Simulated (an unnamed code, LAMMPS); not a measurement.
# A ladder of settings on liquid mixture of diethyl ether and H2O at 340 K (219 atoms), part 2 of 3

Aim: see how far forces, energy, pressure and gap of liquid mixture of diethyl ether and H2O at 340 K (219 atoms) move when the settings change, and what each change costs. A setting counts as converged where the r.m.s. difference of forces stays under 1 % of the r.m.s. force.

unnamed code; Kohn-Sham DFT, PBE+D4, PAW (set soft_2), plane waves.

The cell: 36 C, 37 O and 146 H. The network of contacts between molecules at the start is that of the classical potential that made the cell. The density was typed from a rule of thumb and may lie off the real one at this temperature. The Brillouin zone is sampled at Γ only, in a cell whose shortest periodic width is 14 Å.

So far. Step 4 (Support functions high): Forces differ from the reference by 9.1 meV/Å r.m.s., 1.1 % of their size, over a tolerance of 1 %; the energy by -4.5 meV/atom and the pressure by -0.048 GPa. It took 2.7 min and 20 cycles; the reference's time can't be set against it, since the two runs asked for unlike analyses.

## (5) Dispersion D3(BJ)

One dispersion term is swapped for another; the reference holds D4. Such a term doesn't depend on the density, so the levels stay.

This step: Kohn-Sham DFT, PBE+D3(BJ), PAW (set soft_2), plane waves (unnamed code).

input.yaml

```yaml
crystal:
  lattice:
    - [13.53248, 0.0, 0.0]
    - [0.0, 13.53248, 0.0]
    - [0.0, 0.0, 13.53248]
  atoms:
    [... the 219 atom lines of step 3 ...]
kpoints:
  mp_grid: { grid: [1, 1, 1] }
hamiltonian:
  xc: pbe
  dispersion: d3bj
scf:
  occupations: { method: gaussian, width: 0.05 }
output:
  forces: true
  stress: true
  populations: intrinsic
  dos:
    method: { smearing: { sigma: 0.15 } }
    de: 0.1
    projected: { site_lists: { C: [C], H: [H], O: [O] } }
  eigenvalues: true
```

Command:

```sh
dft run input.yaml --threads 8 --pin off --max-ram 15872MiB --backend cpu --events-out ev --progress --plain --runs-dir out
```

Numbers of over 12 decimals in the logs are rounded to 6 here.

Log:

```text
[...]
Crystal: 219 atoms, lattice volume = 2478.176 Å³
Basis set: ecut = 420 eV, 48489 PW (Γ), exchange–correlation on 192×192×192 points (8 copies of the dense FFT grid, shifted against one another)
Bands: 475, of which v1, the nominal top of the filled ones, is band 256 counted from 1 (255 counted from 0)
Symmetry: 1 space group operations
[...]
k-points: 1
[...]
SCF iter   1: F=—  HF=-32369.793827 eV  |F-HF|=—  |Δ(HF+E_count)|=         —  Δρ=4.01e-3  dr2=7.89e-1  ethr=1.77e-3  ⟨swp⟩=6.0  Hψ=2230  notcnv=0  defer=75
[...]
SCF iter   9: F=—  HF=-32369.547244 eV  |F-HF|=—  |Δ(HF+E_count)|=   1.38e-8  Δρ=3.27e-6  dr2=2.68e-7  ethr=2.45e-10  ⟨swp⟩=2.0  Hψ=519  notcnv=0  defer=212
SCF iter  10: F=-32369.547244 eV  HF=-32369.547244 eV  |F-HF|=6.07e-9  |Δ(HF+E_count)|=   1.29e-8  Δρ=1.01e-6  dr2=3.09e-8  ethr=1.95e-11  ⟨swp⟩=16.0  Hψ=3257  notcnv=0
SCF 1 converged in 10 iterations: F = -32369.547244 eV  dr2 = 3.09e-8
[...]
SCF converged after 10 iterations
Free energy (F): -32369.547244 eV
[...]
Internal energy: -32369.547244 eV  (E = F + TS)
E sigma→0 (E₀):  -32369.547244 eV
Fermi energy:    0.057794 eV
[...]
Σ components = -32369.547244   (vs F -32369.547244, Δ=0.00e0)
--- Forces (eV/Å), atoms counted from 1 ---
  atom   1  C      0.75152418     1.23909245    -0.55332733
  atom   2  C      0.49323290     0.93032968     1.46214578
  atom   3  O     -0.81449797     0.03750613     0.54324507
  atom   4  C      2.59623910    -0.69970024     0.71392735
[...]
atom 219  H      0.64417247     0.52960717     0.73946502
  max |Σ_I F_I| component: 2.28e-5 eV/Å
--- Stress (GPa, compression-positive) ---
        0.530628      -0.392089      -0.239087
       -0.392088       0.549797      -0.576623
       -0.239087      -0.576623       0.572183
  P = ⅓ Tr σ = 0.5509 GPa (5.509 kbar)
--- Band table (eV) ---
[...]
--- intrinsic populations: 219 sites ---
  site symbol       q [e]
     0      C      4.5070
     1      C      4.1172
     2      O      6.3900
[...]
218      H      0.6299
  spilling = 0.000000 (of n_electrons = 512.000000)
```

Run time: 8.5 s. Hardware: 8 threads of AMD EPYC 9R45, shared host; peak memory 3.5 GiB.

Forces differ from the reference by 3.7 meV/Å r.m.s., 0.43 % of their size; the pressure by -0.053 GPa.

## (6) Cutoff 350 eV

The basis is cut, and this run measures the price in accuracy. It goes from 420 to 350 eV.

This step: Kohn-Sham DFT, PBE+D4, PAW (set soft_2), plane waves (unnamed code).

input.yaml, the sections that differ from step 5:

```yaml
hamiltonian:
  xc: pbe
  dispersion: d4
output:
  forces: true
  stress: true
  populations: true
  dos:
    method: { smearing: { sigma: 0.1 } }
    de: 0.1
    projected: { site_lists: { C: [C], H: [H], O: [O] } }
  eigenvalues: true
basis:
  ecutwfc: "350 eV"
# crystal, kpoints, scf: as in step 5
```

Log:

```text
Warning: basis.ecutwfc = 350 eV is below the records' recommended 420 eV, and the density's cutoff is lower with it unless basis.ecutrho_ratio is high enough to keep the records' density cutoff: compare with a run at a higher cutoff
[...]
Crystal: 219 atoms, lattice volume = 2478.176 Å³
Basis set: ecut = 350 eV, 37073 PW (Γ), exchange–correlation on 180×180×180 points (8 copies of the dense FFT grid, shifted against one another)
Bands: 475, of which v1, the nominal top of the filled ones, is band 256 counted from 1 (255 counted from 0)
Symmetry: 1 space group operations
[...]
k-points: 1
[...]
SCF iter   1: F=—  HF=-32363.408292 eV  |F-HF|=—  |Δ(HF+E_count)|=         —  Δρ=5.12e-3  dr2=8.02e-1  ethr=1.77e-3  ⟨swp⟩=6.0  Hψ=2221  notcnv=0  defer=73
[...]
SCF iter   9: F=—  HF=-32363.207113 eV  |F-HF|=—  |Δ(HF+E_count)|=   1.34e-7  Δρ=3.56e-6  dr2=2.84e-7  ethr=2.54e-10  ⟨swp⟩=2.0  Hψ=519  notcnv=0  defer=212
SCF iter  10: F=-32363.207113 eV  HF=-32363.207113 eV  |F-HF|=5.18e-9  |Δ(HF+E_count)|=   2.43e-8  Δρ=1.01e-6  dr2=3.08e-8  ethr=1.95e-11  ⟨swp⟩=15.0  Hψ=3262  notcnv=0
SCF 1 converged in 10 iterations: F = -32363.207113 eV  dr2 = 3.08e-8
[...]
SCF converged after 10 iterations
Free energy (F): -32363.207113 eV
[...]
Internal energy: -32363.207113 eV  (E = F + TS)
E sigma→0 (E₀):  -32363.207113 eV
Fermi energy:    0.057404 eV
[...]
Σ components = -32363.207113   (vs F -32363.207113, Δ=0.00e0)
--- Forces (eV/Å), atoms counted from 1 ---
  atom   1  C      0.70692758     1.20495570    -0.54479028
  atom   2  C      0.53674952     0.94723825     1.45365428
  atom   3  O     -0.79429517     0.02078932     0.54807438
  atom   4  C      2.63910371    -0.72227633     0.71153974
[...]
atom 219  H      0.64458526     0.51990495     0.72999598
  max |Σ_I F_I| component: 4.33e-5 eV/Å
--- Stress (GPa, compression-positive) ---
        0.689287      -0.400694      -0.259048
       -0.400693       0.709953      -0.583015
       -0.259048      -0.583015       0.733613
  P = ⅓ Tr σ = 0.7110 GPa (7.110 kbar)
--- Band table (eV) ---
[...]
--- Löwdin populations: 219 sites ---
  site symbol       q [e]
     0      C      4.4434
     1      C      4.0535
     2      O      6.3432
[...]
218      H      0.6200
  spilling = 0.012899 (of n_electrons = 512.000000)
```

It took 8.1 s on 8 threads; peak memory 2.9 GiB; 59 s of CPU time.

The program notes that the cutoff lies under the one recommended for these potentials.

Forces differ from the reference by 20 meV/Å r.m.s., 2.3 % of their size, over a tolerance of 1 %; the energy by +25 meV/atom, the pressure by +0.11 GPa and the gap by -0.0081 eV.

## (7) Accuracy high

The program's preset is set to high. The cutoff stays at 420 eV, so this doesn't test the plane-wave basis.

input.yaml, as its differences from that of step 6:

```diff
@@ -23,3 +23,2 @@
   eigenvalues: true
-basis:
-  ecutwfc: "350 eV"
+accuracy: high
```

Log:

```text
[...]
Crystal: 219 atoms, lattice volume = 2478.176 Å³
Basis set: ecut = 420 eV, 48489 PW (Γ), exchange–correlation on 216×216×216 points (8 copies of the dense FFT grid, shifted against one another)
Bands: 475, of which v1, the nominal top of the filled ones, is band 256 counted from 1 (255 counted from 0)
Symmetry: 1 space group operations
[...]
k-points: 1
[...]
SCF iter   1: F=—  HF=-32368.988536 eV  |F-HF|=—  |Δ(HF+E_count)|=         —  Δρ=4.01e-3  dr2=7.89e-1  ethr=1.77e-3  ⟨swp⟩=6.0  Hψ=2230  notcnv=0  defer=75
[...]
SCF iter  11: F=—  HF=-32368.742160 eV  |F-HF|=—  |Δ(HF+E_count)|=   1.26e-8  Δρ=4.01e-7  dr2=5.46e-9  ethr=6.02e-12  ⟨swp⟩=2.0  Hψ=519  notcnv=0
SCF iter  12: F=-32368.742160 eV  HF=-32368.742160 eV  |F-HF|=9.09e-11  |Δ(HF+E_count)|=   3.43e-9  Δρ=1.58e-7  dr2=7.12e-10  ethr=1.00e-12  ⟨swp⟩=5.0  Hψ=1667  notcnv=0
SCF 1 converged in 12 iterations: F = -32368.742160 eV  dr2 = 7.12e-10
[...]
SCF converged after 12 iterations
Free energy (F): -32368.742160 eV
[...]
Internal energy: -32368.742160 eV  (E = F + TS)
E sigma→0 (E₀):  -32368.742160 eV
Fermi energy:    0.057823 eV
[...]
Σ components = -32368.742160   (vs F -32368.742160, Δ=0.00e0)
--- Forces (eV/Å), atoms counted from 1 ---
  atom   1  C      0.74807834     1.23297232    -0.55205452
  atom   2  C      0.49756372     0.92832072     1.46036514
  atom   3  O     -0.81299202     0.03811846     0.54215412
  atom   4  C      2.60233671    -0.69947825     0.71235833
[...]
atom 219  H      0.64371804     0.53219765     0.74315936
  max |Σ_I F_I| component: 6.14e-6 eV/Å
--- Stress (GPa, compression-positive) ---
        0.586448      -0.391195      -0.238575
       -0.391195       0.602838      -0.576414
       -0.238575      -0.576414       0.622115
  P = ⅓ Tr σ = 0.6038 GPa (6.038 kbar)
--- Band table (eV) ---
[...]
--- Löwdin populations: 219 sites ---
  site symbol       q [e]
     0      C      4.4426
     1      C      4.0537
     2      O      6.3409
[...]
218      H      0.6216
  spilling = 0.012986 (of n_electrons = 512.000000)
```

The job ended after 11 s (8 threads; peak memory 3.7 GiB; 79 s of CPU time).

Forces differ from the reference by 0.009 meV/Å r.m.s., 0.0011 % of their size, well within a tolerance of 1 %.

## (8) Support functions low

The cell is solved in localised support functions.

This step: Kohn-Sham DFT, PBE+D4, PAW (set soft_2), localised support functions (low) (unnamed code).

input.yaml, as its differences from that of step 7:

```diff
@@ -14,2 +14,4 @@
   occupations: { method: gaussian, width: 0.05 }
+  eigensolver: { kind: { support_functions: { accuracy: low } } }
+  max_iter: 150
 output:
@@ -23,2 +25 @@
   eigenvalues: true
-accuracy: high
```

Log:

```text
[...]
Crystal: 219 atoms, lattice volume = 2478.176 Å³
Basis set: ecut = 420 eV, 48489 PW (Γ), exchange–correlation on 240×240×240 points (8 copies of the dense FFT grid, shifted against one another)
Bands: 308, of which v1, the nominal top of the filled ones, is band 256 counted from 1 (255 counted from 0)
Symmetry: 1 space group operations
k-points: 1
[...]
SCF iter   1: F=—  HF=-32424.348487 eV  |F-HF|=—  |Δ(HF+E_count)|=         —  Δρ=1.06e-1  dr2=2.86e2  ethr=1.00e-1
[...]
SCF iter  11: F=—  HF=-32369.705779 eV  |F-HF|=—  |Δ(HF+E_count)|=   2.70e-3  Δρ=2.75e-5  dr2=4.63e-5  ethr=4.58e-8  κ⁻¹=5.3e-5(r=7)
SCF iter  12: F=-32369.709702 eV  HF=-32369.709711 eV  |F-HF|=8.83e-6  |Δ(HF+E_count)|=   3.93e-3  Δρ=1.51e-5  dr2=1.35e-5  ethr=9.05e-9
SCF 1 converged in 12 iterations: F = -32369.728665 eV  dr2 = 1.35e-5
[...]
SCF converged after 12 iterations
[...]
Free energy (F): -32369.728665 eV
[...]
Internal energy: -32369.728665 eV  (E = F + TS)
E sigma→0 (E₀):  -32369.728665 eV
Fermi energy:    0.056619 eV
[...]
Σ components = -32369.728665   (vs F -32369.728665, Δ=0.00e0)
--- Forces (eV/Å), atoms counted from 1 ---
  atom   1  C      0.75908164     1.23965407    -0.55438568
  atom   2  C      0.48506272     0.92797363     1.45971209
  atom   3  O     -0.81362086     0.03918397     0.54147432
  atom   4  C      2.59288924    -0.69583173     0.71232724
[...]
atom 219  H      0.64525314     0.54533840     0.75762105
  max |Σ_I F_I| component: 5.07e-3 eV/Å
--- Stress (GPa, compression-positive) ---
        0.541205      -0.387790      -0.235855
       -0.387789       0.556684      -0.575125
       -0.235854      -0.575124       0.571606
  P = ⅓ Tr σ = 0.5565 GPa (5.565 kbar)
--- Band table (eV) ---
[...]
--- Löwdin populations: 219 sites ---
  site symbol       q [e]
     0      C      4.4424
     1      C      4.0537
     2      O      6.3405
[...]
218      H      0.6218
  spilling = 0.012998 (of n_electrons = 512.000000)
[...]
```

Elapsed: 69 s, on 8 threads; peak memory 6.3 GiB; 8.6 min of CPU time.

Keys that differ from the reference: support_functions.accuracy = "low" and scf.max_iter = 150.

Forces differ from the reference by 9.3 meV/Å r.m.s., 1.1 % of their size, over a tolerance of 1 %; the energy by -4.5 meV/atom and the pressure by -0.047 GPa. It took 69 s and 12 cycles; the reference's time can't be set against it, since the two runs asked for unlike analyses.

## (9) Cutoff 500 eV

The basis is enlarged, to see how much basis error the reference still holds. It goes from 420 to 500 eV.

This step: Kohn-Sham DFT, PBE+D4, PAW (set soft_2), plane waves (unnamed code).

input.yaml, as its differences from that of step 8:

```diff
@@ -14,4 +14,2 @@
   occupations: { method: gaussian, width: 0.05 }
-  eigensolver: { kind: { support_functions: { accuracy: low } } }
-  max_iter: 150
 output:
@@ -25 +23,3 @@
   eigenvalues: true
+basis:
+  ecutwfc: "500 eV"
```

Log:

```text
[...]
Crystal: 219 atoms, lattice volume = 2478.176 Å³
Basis set: ecut = 500 eV, 62741 PW (Γ), exchange–correlation on 200×200×200 points (8 copies of the dense FFT grid, shifted against one another)
Bands: 475, of which v1, the nominal top of the filled ones, is band 256 counted from 1 (255 counted from 0)
Symmetry: 1 space group operations
[...]
k-points: 1
[...]
SCF iter   1: F=—  HF=-32369.639594 eV  |F-HF|=—  |Δ(HF+E_count)|=         —  Δρ=4.12e-3  dr2=7.96e-1  ethr=1.77e-3  ⟨swp⟩=6.0  Hψ=2228  notcnv=0  defer=75
[...]
SCF iter   9: F=—  HF=-32369.395811 eV  |F-HF|=—  |Δ(HF+E_count)|=   5.71e-8  Δρ=3.26e-6  dr2=2.66e-7  ethr=2.48e-10  ⟨swp⟩=2.0  Hψ=519  notcnv=0  defer=212
SCF iter  10: F=-32369.395811 eV  HF=-32369.395811 eV  |F-HF|=7.00e-9  |Δ(HF+E_count)|=   1.14e-8  Δρ=9.96e-7  dr2=3.00e-8  ethr=1.95e-11  ⟨swp⟩=16.0  Hψ=3274  notcnv=0
SCF 1 converged in 10 iterations: F = -32369.395811 eV  dr2 = 3.00e-8
[...]
SCF converged after 10 iterations
Free energy (F): -32369.395811 eV
[...]
Internal energy: -32369.395811 eV  (E = F + TS)
E sigma→0 (E₀):  -32369.395811 eV
Fermi energy:    0.057475 eV
[...]
Σ components = -32369.395811   (vs F -32369.395811, Δ=0.00e0)
--- Forces (eV/Å), atoms counted from 1 ---
  atom   1  C      0.75780555     1.23885421    -0.55387019
  atom   2  C      0.48565403     0.92785365     1.45966289
  atom   3  O     -0.81187638     0.03871509     0.54153422
  atom   4  C      2.59213050    -0.69544369     0.71223509
[...]
atom 219  H      0.64444526     0.53770567     0.74940655
  max |Σ_I F_I| component: 2.66e-5 eV/Å
--- Stress (GPa, compression-positive) ---
        0.563069      -0.388513      -0.235707
       -0.388512       0.579530      -0.575844
       -0.235707      -0.575845       0.595306
  P = ⅓ Tr σ = 0.5793 GPa (5.793 kbar)
--- Band table (eV) ---
[...]
--- Löwdin populations: 219 sites ---
  site symbol       q [e]
     0      C      4.4423
     1      C      4.0537
     2      O      6.3403
[...]
218      H      0.6219
  spilling = 0.013004 (of n_electrons = 512.000000)
```

The job ended after 12 s (8 threads; peak memory 4.3 GiB).

Forces differ from the reference by 5.3 meV/Å r.m.s., 0.62 % of their size, within a tolerance of 1 %; the energy by -3.0 meV/atom and the pressure by -0.025 GPa.

## (10) What each setting buys

Each row is set against the plane-wave reference (Kohn-Sham DFT, PBE+D4, PAW (set soft_2), plane waves; r.m.s. force component 0.854 eV/Å). Energies are set beside the reference only for runs with its functional, potentials and electron count. The program adds a Pulay correction for the finite basis to its stress, so pressure follows the cutoff otherwise than in a code without one. Times are for 8 threads of AMD EPYC 9R45, shared host. The reference's time includes ELF and grids, which some other runs skip.

```csv
run,"Δ force, r.m.s. (meV/Å)",share of r.m.s. force (%),Δ energy (meV/atom),Δ pressure (GPa),Δ gap (eV),cycles,time,host memory (GiB)
reference,-,-,-,-,-,10,9.7 s,3.5
support functions high,9.05,1.06,-4.52,-0.0481,5.0e-4,20,2.7 min,13
dispersion D3(BJ),3.67,0.43,-,-0.0529,0,10,8.5 s,3.5
cutoff 350 eV,19.6,2.29,25.3,0.107,-0.0081,10,8.1 s,2.9
accuracy high,0.009,0.0011,0,0,0,12,11 s,3.7
support functions low,9.27,1.08,-4.50,-0.0473,9.0e-4,12,69 s,6.3
cutoff 500 eV,5.32,0.623,-2.98,-0.0245,9.0e-4,10,12 s,4.3
```

## (11) The reference in detail

With the settings judged, the reference run is read for its physics.

Length of the force by element:

```csv
element,coordination,atoms,mean length of the force (eV/Å),spread,least,most
C,all,36,2.19,0.895,0.347,4.58
H,all,146,1.15,0.529,0.0551,3.65
O,all,37,0.877,0.671,0.145,3.67
```

Intrinsic-atomic-orbital charges by element:

```csv
element,coordination,atoms,mean charge (e),spread,least,most
C,all,36,-0.327,0.208,-0.578,-0.0938
H,all,146,0.253,0.103,0.126,0.402
O,all,37,-0.679,0.175,-0.844,-0.332
```

Density of states as counts of states in windows of 1 eV (from the Fermi level), total and the larger projections:

```csv
from (eV),to (eV),total,O p,H s,C p
-10,-9,43.8,23.8,11.6,7.2
-9,-8,42.2,16.6,10.3,14.0
-8,-7,25.6,3.8,5.3,15.5
-7,-6,44.8,16.1,9.4,16.3
-6,-5,65.2,19.4,16.1,26.7
-5,-4,61.6,29.6,11.7,17.7
-4,-3,47.7,39.7,3.4,3.6
-3,-2,24.3,20.3,2.1,1.5
-2,-1,2.9,1.9,0.6,0.3
-1,1,0.0,0.0,0.0,0.0
1,2,1.9,0.1,1.1,0.1
2,3,12.3,0.5,5.5,0.7
3,4,28.4,1.1,11.6,2.6
4,5,40.4,1.8,13.6,5.6
```

Between -24 and -10 eV lie 154 more states.

The levels nearest the highest filled one (over half full), pooled over k-points and spins:

```csv
level less the highest filled one (eV),occupation
-0.572,2
-0.537,2
-0.529,2
-0.240,2
-0.0563,2
0,2
3.80,0
4.36,0
4.50,0
4.57,0
4.65,0
4.74,0
```

Valence density in the bc plane at fractional x = 0.130, with atoms of H and C and O within 0.2 Å of it. It is the smooth field of the valence electrons, not physical close to the nuclei.

Ten steps, logarithmic in the rise over the least value, from '0' (0.0 e/Å³) to '9' (5.9 e/Å³), each cell a mean:
```
000001234456777777677532124799742010100
000001233445556888767653124788631110000
000001123322224666445652112565311000001
210000112111011222112221111222100001233
421101010100000101000100011211000112466
422333211111110000000000012332100123576
334687433344321000000000012332100124665
235898655666542100000000011221000135754
123676445676665210000000000000000124432
011232223455554210000000000000000011111
000011111222221111000011111000000000000
000111110000100123322223432100000000000
001245421100001246655455654210000000000
101357643222111146777777775311000000000
111356765544421124677665554211000000000
112456677766421124675433222111000000000
112344456776421112442111110000000000000
111121224676320101111100000000000000011
111000012344210000000000000000000000011
111000000111100001111111000000000000011
100000000001111112443332210000000000000
000000000012354224676666421000000000000
000001122124676323577776422122111000000
000011333345776433577653223566421100110
```
Columns run along b (13.5 Å), rows up along c (13.5 Å). Atoms in or near the plane, at fractional coordinates: H at (0.34, 0.62), H at (0.92, 0.66), H at (0.96, 0.79), C at (0.50, 0.41), H at (0.44, 0.46), C at (0.52, 0.05), C at (0.32, 0.98), H at (0.59, 0.07), H at (0.55, 0.90), H at (0.34, 0.06), H at (0.27, 0.25), H at (0.13, 0.44), O at (0.73, 0.96), H at (0.72, 0.89).

(Part 2 of 3 ends here.)

[Logs are printed without paths, hosts, clocks, repeated set-up lines and the standing remarks that a program may print on its own settings, such as how far it seeks lower states.]

[Hosts, paths, dates, database ids (printed as entryN), source tags and the programs' standing remarks are cut or masked in the printed files.]
